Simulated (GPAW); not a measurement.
# Work function of Cl/Cu(111) at several levels

How far do functional and basis move the work function of Cl/Cu(111)?

Main program and level: GPAW 26.7.0; GPAW, PAW setups; slab in vacuum, relaxation, in the first sound run; inputs show where later runs differ.

### 1. The structure

The cell holds 5 atoms: 4 Cu and 1 Cl. Cell: a = 2.553 Å, b = 2.553 Å, c = 22.160 Å, α = 90.0°, β = 90.0°, γ = 60.0°. Vacuum lies along c.

### 2. Relaxing the atoms

Forces are removed first; all later runs use this geometry. The lowest 2 atoms are held at bulk positions and keep their forces.

File run.py:

```python
import json
import numpy as np
from ase import Atoms
from ase.constraints import FixAtoms
from ase.optimize import BFGS
from gpaw import GPAW, PW

slab = Atoms(
    ['Cu', 'Cu', 'Cu', 'Cu', 'Cl'],
    positions=[
        [0.00000, 0.00000, 7.00000],
        [1.27633, 0.73689, 9.08423],
        [2.55266, 1.47378, 11.16847],
        [0.00000, 0.00000, 13.25270],
        [1.27633, 0.73689, 15.15981]],
    cell=[[2.55266, 0.0, 0.0], [1.27633, 2.21066, 0.0], [0.0, 0.0, 22.15981]],
    pbc=[True, True, False])

slab.calc = GPAW(mode=PW(400), xc='PBE', kpts={'size': (14, 14, 1), 'gamma': True},
                 occupations={'name': 'fermi-dirac', 'width': 0.1}, nbands='160%',
                 convergence={'density': 1e-05}, maxiter=200,
                 poissonsolver={'dipolelayer': 'xy'},
                 symmetry={'tolerance': 1e-3, 'extra_ids': [1, 1, 0, 0, 0]}, txt='slab.txt')
result = {}
slab.set_constraint(FixAtoms([0, 1]))
path = []
opt = BFGS(slab, maxstep=0.2)
opt.attach(lambda: path.append((slab.get_potential_energy(), slab.positions.tolist(), slab.get_forces().tolist())))
result['relaxed'] = bool(opt.run(fmax=0.03, steps=40))
result['path'] = path
energy = slab.get_potential_energy()
fermi = slab.calc.get_fermi_level()
v = slab.calc.get_electrostatic_potential().mean((0, 1)) - fermi
n = slab.calc.get_pseudo_density().mean((0, 1))
L = slab.cell[2, 2]
z = np.arange(len(v)) * L / len(v)
low, high = slab.positions[:, 2].min(), slab.positions[:, 2].max()
below, above = np.interp([low - 4.8, high + 4.8], z, v)
slopes = [np.interp(x, z, np.gradient(v, z)) for x in (low - 4.8, high + 4.8)]
eps = np.array([[slab.calc.get_eigenvalues(k, s) for k in range(len(slab.calc.get_ibz_k_points()))]
                for s in range(slab.calc.get_number_of_spins())]) - fermi
top, bottom = eps[eps < 0].max(), eps[eps > 0].min()
dipole = slab.get_dipole_moment()[2]
print(f'energy {energy:.4f} eV, Fermi level {fermi:.4f} eV, dipole {dipole:.5f} e A')
print(f'potential 4.8 A off the faces, from the Fermi level: lower {below:.4f} eV, upper {above:.4f} eV')
print(f'slope of the potential there: lower {slopes[0]:.5f}, upper {slopes[1]:.5f} eV/A')
print(f'nearest levels on the mesh: {top:.4f} and {bottom:.4f} eV')
print('magnetic moment', round(slab.get_magnetic_moment(), 3))
result.update(energy=energy, fermi=fermi, dipole=dipole, below=below, above=above, slopes=slopes, edges=[top, bottom],
              z=z.tolist(), v=v.tolist(), n=n.tolist(), positions=slab.positions.tolist(),
              forces=slab.get_forces(apply_constraint=False).tolist(), moments=slab.get_magnetic_moments().tolist())
json.dump(result, open('result.json', 'w'))
```

Command:

```
$ OMP_NUM_THREADS=1 OPENBLAS_NUM_THREADS=1 python run.py
```

Output:

```text
Step          Energy          fmax
BFGS:    0      -14.091854        1.161988
BFGS:    1      -14.125047        1.006054
BFGS:    2      -14.220228        0.465647
BFGS:    3      -14.236025        0.421059
BFGS:    4      -14.249623        0.380966
BFGS:    5      -14.261450        0.384516
BFGS:    6      -14.268385        0.306306
BFGS:    7      -14.271568        0.218359
BFGS:    8      -14.275057        0.301414
BFGS:    9      -14.279175        0.368701
BFGS:   10      -14.284996        0.381166
BFGS:   11      -14.293684        0.332850
BFGS:   12      -14.304905        0.213110
BFGS:   13      -14.312899        0.141266
BFGS:   14      -14.316832        0.044823
BFGS:   15      -14.317901        0.046646
BFGS:   16      -14.318273        0.026235
energy -14.2829 eV, Fermi level 1.4285 eV, dipole -0.02041 e A
potential 4.8 A off the faces, from the Fermi level: lower 4.8526 eV, upper 5.5307 eV
slope of the potential there: lower -0.00094, upper 0.00016 eV/A
nearest levels on the mesh: -0.0235 and 0.0722 eV
magnetic moment 0.0
```

Wall time 18 min (1 thread of Arm Neoverse V1, shared host); peak memory 0.22 GiB.

This run has no spin polarisation, although Cu can carry a moment.

Relaxation path:

| step | energy less that of the first step (eV) | largest force (eV/Å) |
| --- | --- | --- |
| 1 | 0.0000 | 1.1620 |
| 2 | -0.0331 | 1.0061 |
| 3 | -0.1280 | 0.4656 |
| 4 | -0.1437 | 0.4211 |
| 5 | -0.1573 | 0.3810 |
| 6 | -0.1689 | 0.3845 |
| 7 | -0.1756 | 0.3063 |
| 8 | -0.1785 | 0.2184 |
| 9 | -0.1817 | 0.3014 |
| 10 | -0.1854 | 0.3687 |
| 11 | -0.1907 | 0.3812 |
| 12 | -0.1986 | 0.3328 |
| 13 | -0.2090 | 0.2131 |
| 14 | -0.2166 | 0.1413 |
| 15 | -0.2205 | 0.0448 |
| 16 | -0.2216 | 0.0466 |
| 17 | -0.2220 | 0.0262 |

The atoms that moved most (Å):

| atom | dx | dy | dz | length |
| --- | --- | --- | --- | --- |
| Cl5 | 0.000 | 0.000 | 0.744 | 0.744 |
| Cu3 | 0.000 | 0.000 | 0.016 | 0.016 |
| Cu4 | 0.000 | 0.000 | 0.006 | 0.006 |

The relaxed structure:

```xyz
5
Lattice="2.5527 0.0000 0.0000 1.2763 2.2107 0.0000 0.0000 0.0000 22.1598" Properties=species:S:1:pos:R:3
Cu    0.0000    0.0000    7.0000
Cu    1.2763    0.7369    9.0842
Cu    2.5527    1.4738   11.1849
Cu    0.0000    0.0000   13.2588
Cl    1.2763    0.7369   15.9038
```

Numbers from this step:

```yaml
dipole_along_the_normal: -0.02041 e·Å
levels_nearest_the_fermi_level_on_the_mesh: -0.02347, 0.07224 eV from the Fermi level
upper_work_function: 5.531 eV
lower_work_function: 4.853 eV
```

The electrostatic potential energy of an electron (without an applied field's), less the Fermi level, planar mean oscillates, so the rows of the table below give means over windows of 2.11 Å about each position, cut where the curve ends. Its maxima inside the range that stand out by 2 % of the span (Å: eV): 8.0: 0.0461, 10.1: 0.171, 12.2: 0.00462, 14.7: 2.82. Its minima: 7.0: -18.8, 9.1: -19.1, 11.2: -19.1, 13.3: -19.0, 15.9: -31.3.

Electrostatic potential energy of an electron (without an applied field's), less the Fermi level, planar mean against z; means over each step:

z (Å), electrostatic potential energy of an electron (without an applied field's), less the Fermi level, planar mean (eV) and a bar from the least value:
```
     1.05        4.9 #############################
     3.17        4.8 #############################
     5.28        3.4 ##########################
     7.39       -7.9 #####
     9.50       -7.9 #####
    11.61       -8.0 #####
    13.72       -7.0 #######
    15.83      -10.8 
    17.94        5.1 #############################
    20.05        5.5 ##############################
```

The pseudo valence density, planar mean oscillates, so the rows of the table below give means over windows of 2.11 Å about each position, cut where the curve ends. Its maxima inside the range that stand out by 2 % of the span (Å: e/Å³): 7.0: 2.41, 9.1: 2.43, 11.2: 2.43, 13.3: 2.41, 15.6: 0.798. Its minima: 8.0: 0.241, 10.1: 0.237, 12.2: 0.246, 14.6: 0.108.

Table of pseudo valence density, planar mean by z; means over each step:

z (Å), pseudo valence density, planar mean (e/Å³) and a bar:
```
     3.17       0.00 
     5.28       0.06 ##
     7.39       0.92 ##############################
     9.50       0.93 ##############################
    11.61       0.93 ##############################
    13.72       0.86 ############################
    15.83       0.55 ##################
    17.94       0.03 #
    20.05       0.00
```

The relaxation lowered the energy of the cell by 0.222 eV (energies extrapolated to zero smearing; the optimiser's log prints free energies). The largest force left on a free atom is 0.026 eV/Å.

### 3. Plane waves, PBE

With the geometry fixed, the planar mean of the potential gives the vacuum level on each side.

This step: GPAW, PAW setups; slab in vacuum (GPAW 26.7.0).

run.py, as its differences from that of step 2:

```diff
@@ -3,4 +3,2 @@
 from ase import Atoms
-from ase.constraints import FixAtoms
-from ase.optimize import BFGS
 from gpaw import GPAW, PW
@@ -12,5 +10,5 @@
         [1.27633, 0.73689, 9.08423],
-        [2.55266, 1.47378, 11.16847],
-        [0.00000, 0.00000, 13.25270],
-        [1.27633, 0.73689, 15.15981]],
+        [2.55266, 1.47378, 11.18488],
+        [0.00000, -0.00000, 13.25877],
+        [1.27633, 0.73689, 15.90377]],
     cell=[[2.55266, 0.0, 0.0], [1.27633, 2.21066, 0.0], [0.0, 0.0, 22.15981]],
@@ -22,10 +20,4 @@
                  poissonsolver={'dipolelayer': 'xy'},
-                 symmetry={'tolerance': 1e-3, 'extra_ids': [1, 1, 0, 0, 0]}, txt='slab.txt')
+                 symmetry={'tolerance': 1e-3}, txt='slab.txt')
 result = {}
-slab.set_constraint(FixAtoms([0, 1]))
-path = []
-opt = BFGS(slab, maxstep=0.2)
-opt.attach(lambda: path.append((slab.get_potential_energy(), slab.positions.tolist(), slab.get_forces().tolist())))
-result['relaxed'] = bool(opt.run(fmax=0.03, steps=40))
-result['path'] = path
 energy = slab.get_potential_energy()
```

Output:

```text
energy -14.2829 eV, Fermi level 1.4286 eV, dipole -0.02071 e A
potential 4.8 A off the faces, from the Fermi level: lower 4.8520 eV, upper 5.5303 eV
slope of the potential there: lower -0.00084, upper -0.00004 eV/A
nearest levels on the mesh: -0.0236 and 0.0727 eV
magnetic moment 0.0
```

Run time: 2.3 min. Hardware: 1 thread; peak memory 0.22 GiB.

This step gave:

```yaml
dipole_along_the_normal: -0.02071 e·Å
levels_nearest_the_fermi_level_on_the_mesh: -0.02364, 0.07265 eV from the Fermi level
upper_work_function: 5.530 eV
lower_work_function: 4.852 eV
```

Table of electrostatic potential energy of an electron (without an applied field's), less the Fermi level, planar mean by z:

| z (Å) | electrostatic potential energy of an electron (without an applied field's), less the Fermi level, planar mean (eV) |
| --- | --- |
| 0.0 | 5.19 |
| 0.5 | 4.85 |
| 1.0 | 4.85 |
| 1.5 | 4.85 |
| 2.0 | 4.85 |
| 2.5 | 4.85 |
| 3.0 | 4.85 |
| 3.5 | 4.85 |
| 4.0 | 4.83 |
| 4.5 | 4.78 |
| 5.0 | 4.60 |
| 5.5 | 3.95 |
| 6.0 | 1.59 |
| 6.5 | -7.01 |
| 7.0 | -18.7 |
| 7.5 | -7.03 |
| 8.0 | -0.0134 |
| 8.5 | -5.14 |
| 9.0 | -18.4 |
| 9.5 | -9.65 |
| 10.0 | -0.267 |
| 10.5 | -2.97 |
| 11.0 | -16.5 |
| 11.5 | -12.9 |
| 12.0 | -1.23 |
| 12.5 | -1.78 |
| 13.0 | -14.5 |
| 13.5 | -15.2 |
| 14.0 | -2.03 |
| 14.5 | 2.50 |
| 15.0 | 1.25 |
| 15.5 | -13.3 |
| 16.0 | -29.4 |
| 16.5 | -4.79 |
| 17.0 | 3.69 |
| 17.5 | 5.21 |
| 18.0 | 5.47 |
| 18.5 | 5.52 |
| 19.0 | 5.53 |
| 19.5 | 5.53 |
| 20.0 | 5.53 |
| 20.5 | 5.53 |
| 21.0 | 5.53 |
| 21.5 | 5.53 |
| 22.0 | 5.35 |

Table of pseudo valence density, planar mean by z:

| z (Å) | pseudo valence density, planar mean (e/Å³) |
| --- | --- |
| 0.00 | 0 |
| 0.63 | 0 |
| 1.27 | 0 |
| 1.69 | 0 |
| 2.32 | 1.0e-5 |
| 2.95 | 4.9e-5 |
| 3.59 | 2.5e-4 |
| 4.22 | 0.00123 |
| 4.64 | 0.00359 |
| 5.28 | 0.0183 |
| 5.91 | 0.0950 |
| 6.54 | 0.703 |
| 7.18 | 1.95 |
| 7.81 | 0.294 |
| 8.23 | 0.271 |
| 8.86 | 1.73 |
| 9.50 | 0.856 |
| 10.13 | 0.237 |
| 10.76 | 0.827 |
| 11.19 | 2.43 |
| 11.82 | 0.410 |
| 12.45 | 0.299 |
| 13.08 | 1.96 |
| 13.72 | 0.693 |
| 14.14 | 0.174 |
| 14.77 | 0.148 |
| 15.41 | 0.667 |
| 16.04 | 0.763 |
| 16.67 | 0.353 |
| 17.31 | 0.0426 |
| 17.73 | 0.00962 |
| 18.36 | 0.00108 |
| 18.99 | 1.3e-4 |
| 19.63 | 1.3e-5 |
| 20.26 | 5.1e-6 |
| 20.68 | 2.9e-6 |
| 21.32 | 0 |
| 21.95 | 0 |

Force by atom:

| atom | x (eV/Å) | y (eV/Å) | z (eV/Å) | size |
| --- | --- | --- | --- | --- |
| Cu1 | 0.0000 | 0.0000 | -0.0569 | 0.0569 |
| Cu2 | 0.0000 | 0.0000 | 0.0639 | 0.0639 |
| Cu3 | 0.0000 | 0.0000 | -0.0259 | 0.0259 |
| Cu4 | 0.0000 | 0.0000 | 0.0142 | 0.0142 |
| Cl5 | 0.0000 | 0.0000 | 0.0045 | 0.0045 |

The potential is flat to 8.4e-4 eV/Å where it is read, so the vacuum is wide enough.

### 4. Self-consistent run: xc = "revPBE"

The same geometry under revPBE, to see how far the functional moves the levels against the vacuum.

run.py, as its differences from that of step 3:

```diff
@@ -16,3 +16,3 @@
 
-slab.calc = GPAW(mode=PW(400), xc='PBE', kpts={'size': (14, 14, 1), 'gamma': True},
+slab.calc = GPAW(mode=PW(400), xc='revPBE', kpts={'size': (14, 14, 1), 'gamma': True},
                  occupations={'name': 'fermi-dirac', 'width': 0.1}, nbands='160%',
```

Output:

```text
energy -12.4037 eV, Fermi level 1.5438 eV, dipole -0.02211 e A
potential 4.8 A off the faces, from the Fermi level: lower 4.6989 eV, upper 5.4221 eV
slope of the potential there: lower -0.00094, upper 0.00012 eV/A
nearest levels on the mesh: -0.0165 and 0.0677 eV
magnetic moment 0.0
```

Run time: 2.3 min. Hardware: 1 thread; peak memory 0.22 GiB.

Numbers from this step:

```
dipole along the normal                    : -0.02211 e·Å
levels nearest the Fermi level on the mesh : -0.01646, 0.06773 eV from the Fermi level
upper work function                        : 5.422 eV
lower work function                        : 4.699 eV
```

The electrostatic potential energy of an electron (without an applied field's), less the Fermi level, planar mean oscillates, so the rows of the table below give means over windows of 2.11 Å about each position, cut where the curve ends. Its maxima inside the range that stand out by 2 % of the span (Å: eV): 8.0: -0.0779, 10.1: 0.0508, 12.2: -0.115, 14.7: 2.71. Its minima: 7.0: -18.9, 9.1: -19.2, 11.2: -19.2, 13.3: -19.1, 15.9: -31.4.

The electrostatic potential energy of an electron (without an applied field's), less the Fermi level, planar mean by z; means over each step:

z (Å), electrostatic potential energy of an electron (without an applied field's), less the Fermi level, planar mean (eV) and a bar from the least value:
```
     1.05        4.7 #############################
     3.17        4.7 #############################
     5.28        3.3 ##########################
     7.39       -8.0 #####
     9.50       -8.0 #####
    11.61       -8.1 #####
    13.72       -7.1 #######
    15.83      -10.8 
    17.94        5.0 #############################
    20.05        5.4 ##############################
```

The pseudo valence density, planar mean oscillates, so the rows of the table below give means over windows of 2.11 Å about each position, cut where the curve ends. Its maxima inside the range that stand out by 2 % of the span (Å: e/Å³): 7.0: 2.41, 9.1: 2.43, 11.2: 2.44, 13.3: 2.41, 15.6: 0.798. Its minima: 8.0: 0.240, 10.1: 0.237, 12.2: 0.245, 14.6: 0.108.

Table of pseudo valence density, planar mean by z; means over each step:

| z (Å) | pseudo valence density, planar mean (e/Å³) |
| --- | --- |
| 3.17 | 2.4e-4 |
| 5.28 | 0.0561 |
| 7.39 | 0.924 |
| 9.50 | 0.926 |
| 11.61 | 0.931 |
| 13.72 | 0.864 |
| 15.83 | 0.555 |
| 17.94 | 0.0264 |
| 20.05 | 2.0e-5 |

Force by atom:

| atom | x (eV/Å) | y (eV/Å) | z (eV/Å) | size |
| --- | --- | --- | --- | --- |
| Cu1 | 0.000 | 0.000 | -0.196 | 0.196 |
| Cu2 | 0.000 | 0.000 | 0.066 | 0.066 |
| Cu3 | 0.000 | 0.000 | -0.028 | 0.028 |
| Cu4 | 0.000 | 0.000 | 0.089 | 0.089 |
| Cl5 | 0.000 | 0.000 | 0.069 | 0.069 |

The upper face's work function is 5.422 eV, against 5.530 eV in the first plane-wave PBE run at this geometry.

### 5. Self-consistent run: xc = "vdW-DF2"

The same geometry under vdW-DF2, to see how far the functional moves the levels against the vacuum (the van der Waals functionals take revPBE setups).

run.py, as its differences from that of step 4:

```diff
@@ -16,3 +16,3 @@
 
-slab.calc = GPAW(mode=PW(400), xc='revPBE', kpts={'size': (14, 14, 1), 'gamma': True},
+slab.calc = GPAW(mode=PW(400), xc='vdW-DF2', kpts={'size': (14, 14, 1), 'gamma': True},
                  occupations={'name': 'fermi-dirac', 'width': 0.1}, nbands='160%',
```

Output:

```text
energy -267.2880 eV, Fermi level 1.2889 eV, dipole -0.02228 e A
potential 4.8 A off the faces, from the Fermi level: lower 5.1997 eV, upper 5.9287 eV
slope of the potential there: lower -0.00298, upper 0.00026 eV/A
nearest levels on the mesh: -0.0083 and 0.0302 eV
magnetic moment 0.0
```

It took 2.1 min on 1 thread; peak memory 0.3 GiB.

Numbers from this step:

```
dipole along the normal                    : -0.02228 e·Å
levels nearest the Fermi level on the mesh : -0.008295, 0.03018 eV from the Fermi level
upper work function                        : 5.929 eV
lower work function                        : 5.200 eV
```

The upper face's work function is 5.929 eV, against 5.530 eV in the first plane-wave PBE run at this geometry.

### 6. Self-consistent run: xc = "RPBE"

The same geometry under RPBE, to see how far the functional moves the levels against the vacuum.

run.py, as its differences from that of step 5:

```diff
@@ -16,3 +16,3 @@
 
-slab.calc = GPAW(mode=PW(400), xc='vdW-DF2', kpts={'size': (14, 14, 1), 'gamma': True},
+slab.calc = GPAW(mode=PW(400), xc='RPBE', kpts={'size': (14, 14, 1), 'gamma': True},
                  occupations={'name': 'fermi-dirac', 'width': 0.1}, nbands='160%',
```

Output:

```text
energy -12.0052 eV, Fermi level 1.5706 eV, dipole -0.02279 e A
potential 4.8 A off the faces, from the Fermi level: lower 4.6742 eV, upper 5.4192 eV
slope of the potential there: lower -0.00086, upper 0.00007 eV/A
nearest levels on the mesh: -0.0165 and 0.0660 eV
magnetic moment 0.0
```

Run time: 2 min. Hardware: 1 thread; peak memory 0.22 GiB.

Numbers from this step:

```
dipole along the normal                    : -0.02279 e·Å
levels nearest the Fermi level on the mesh : -0.01653, 0.06603 eV from the Fermi level
upper work function                        : 5.419 eV
lower work function                        : 4.674 eV
```

The upper face's work function is 5.419 eV, against 5.530 eV in the first plane-wave PBE run at this geometry.

(Continued in part 2 of 2.)

[Logs are printed without paths, hosts, clocks, repeated set-up lines and the standing remarks that a program may print on its own settings, such as how far it seeks lower states.]

[Hosts, paths, dates, database ids (printed as entryN), source tags and the programs' standing remarks are cut or masked in the printed files.]
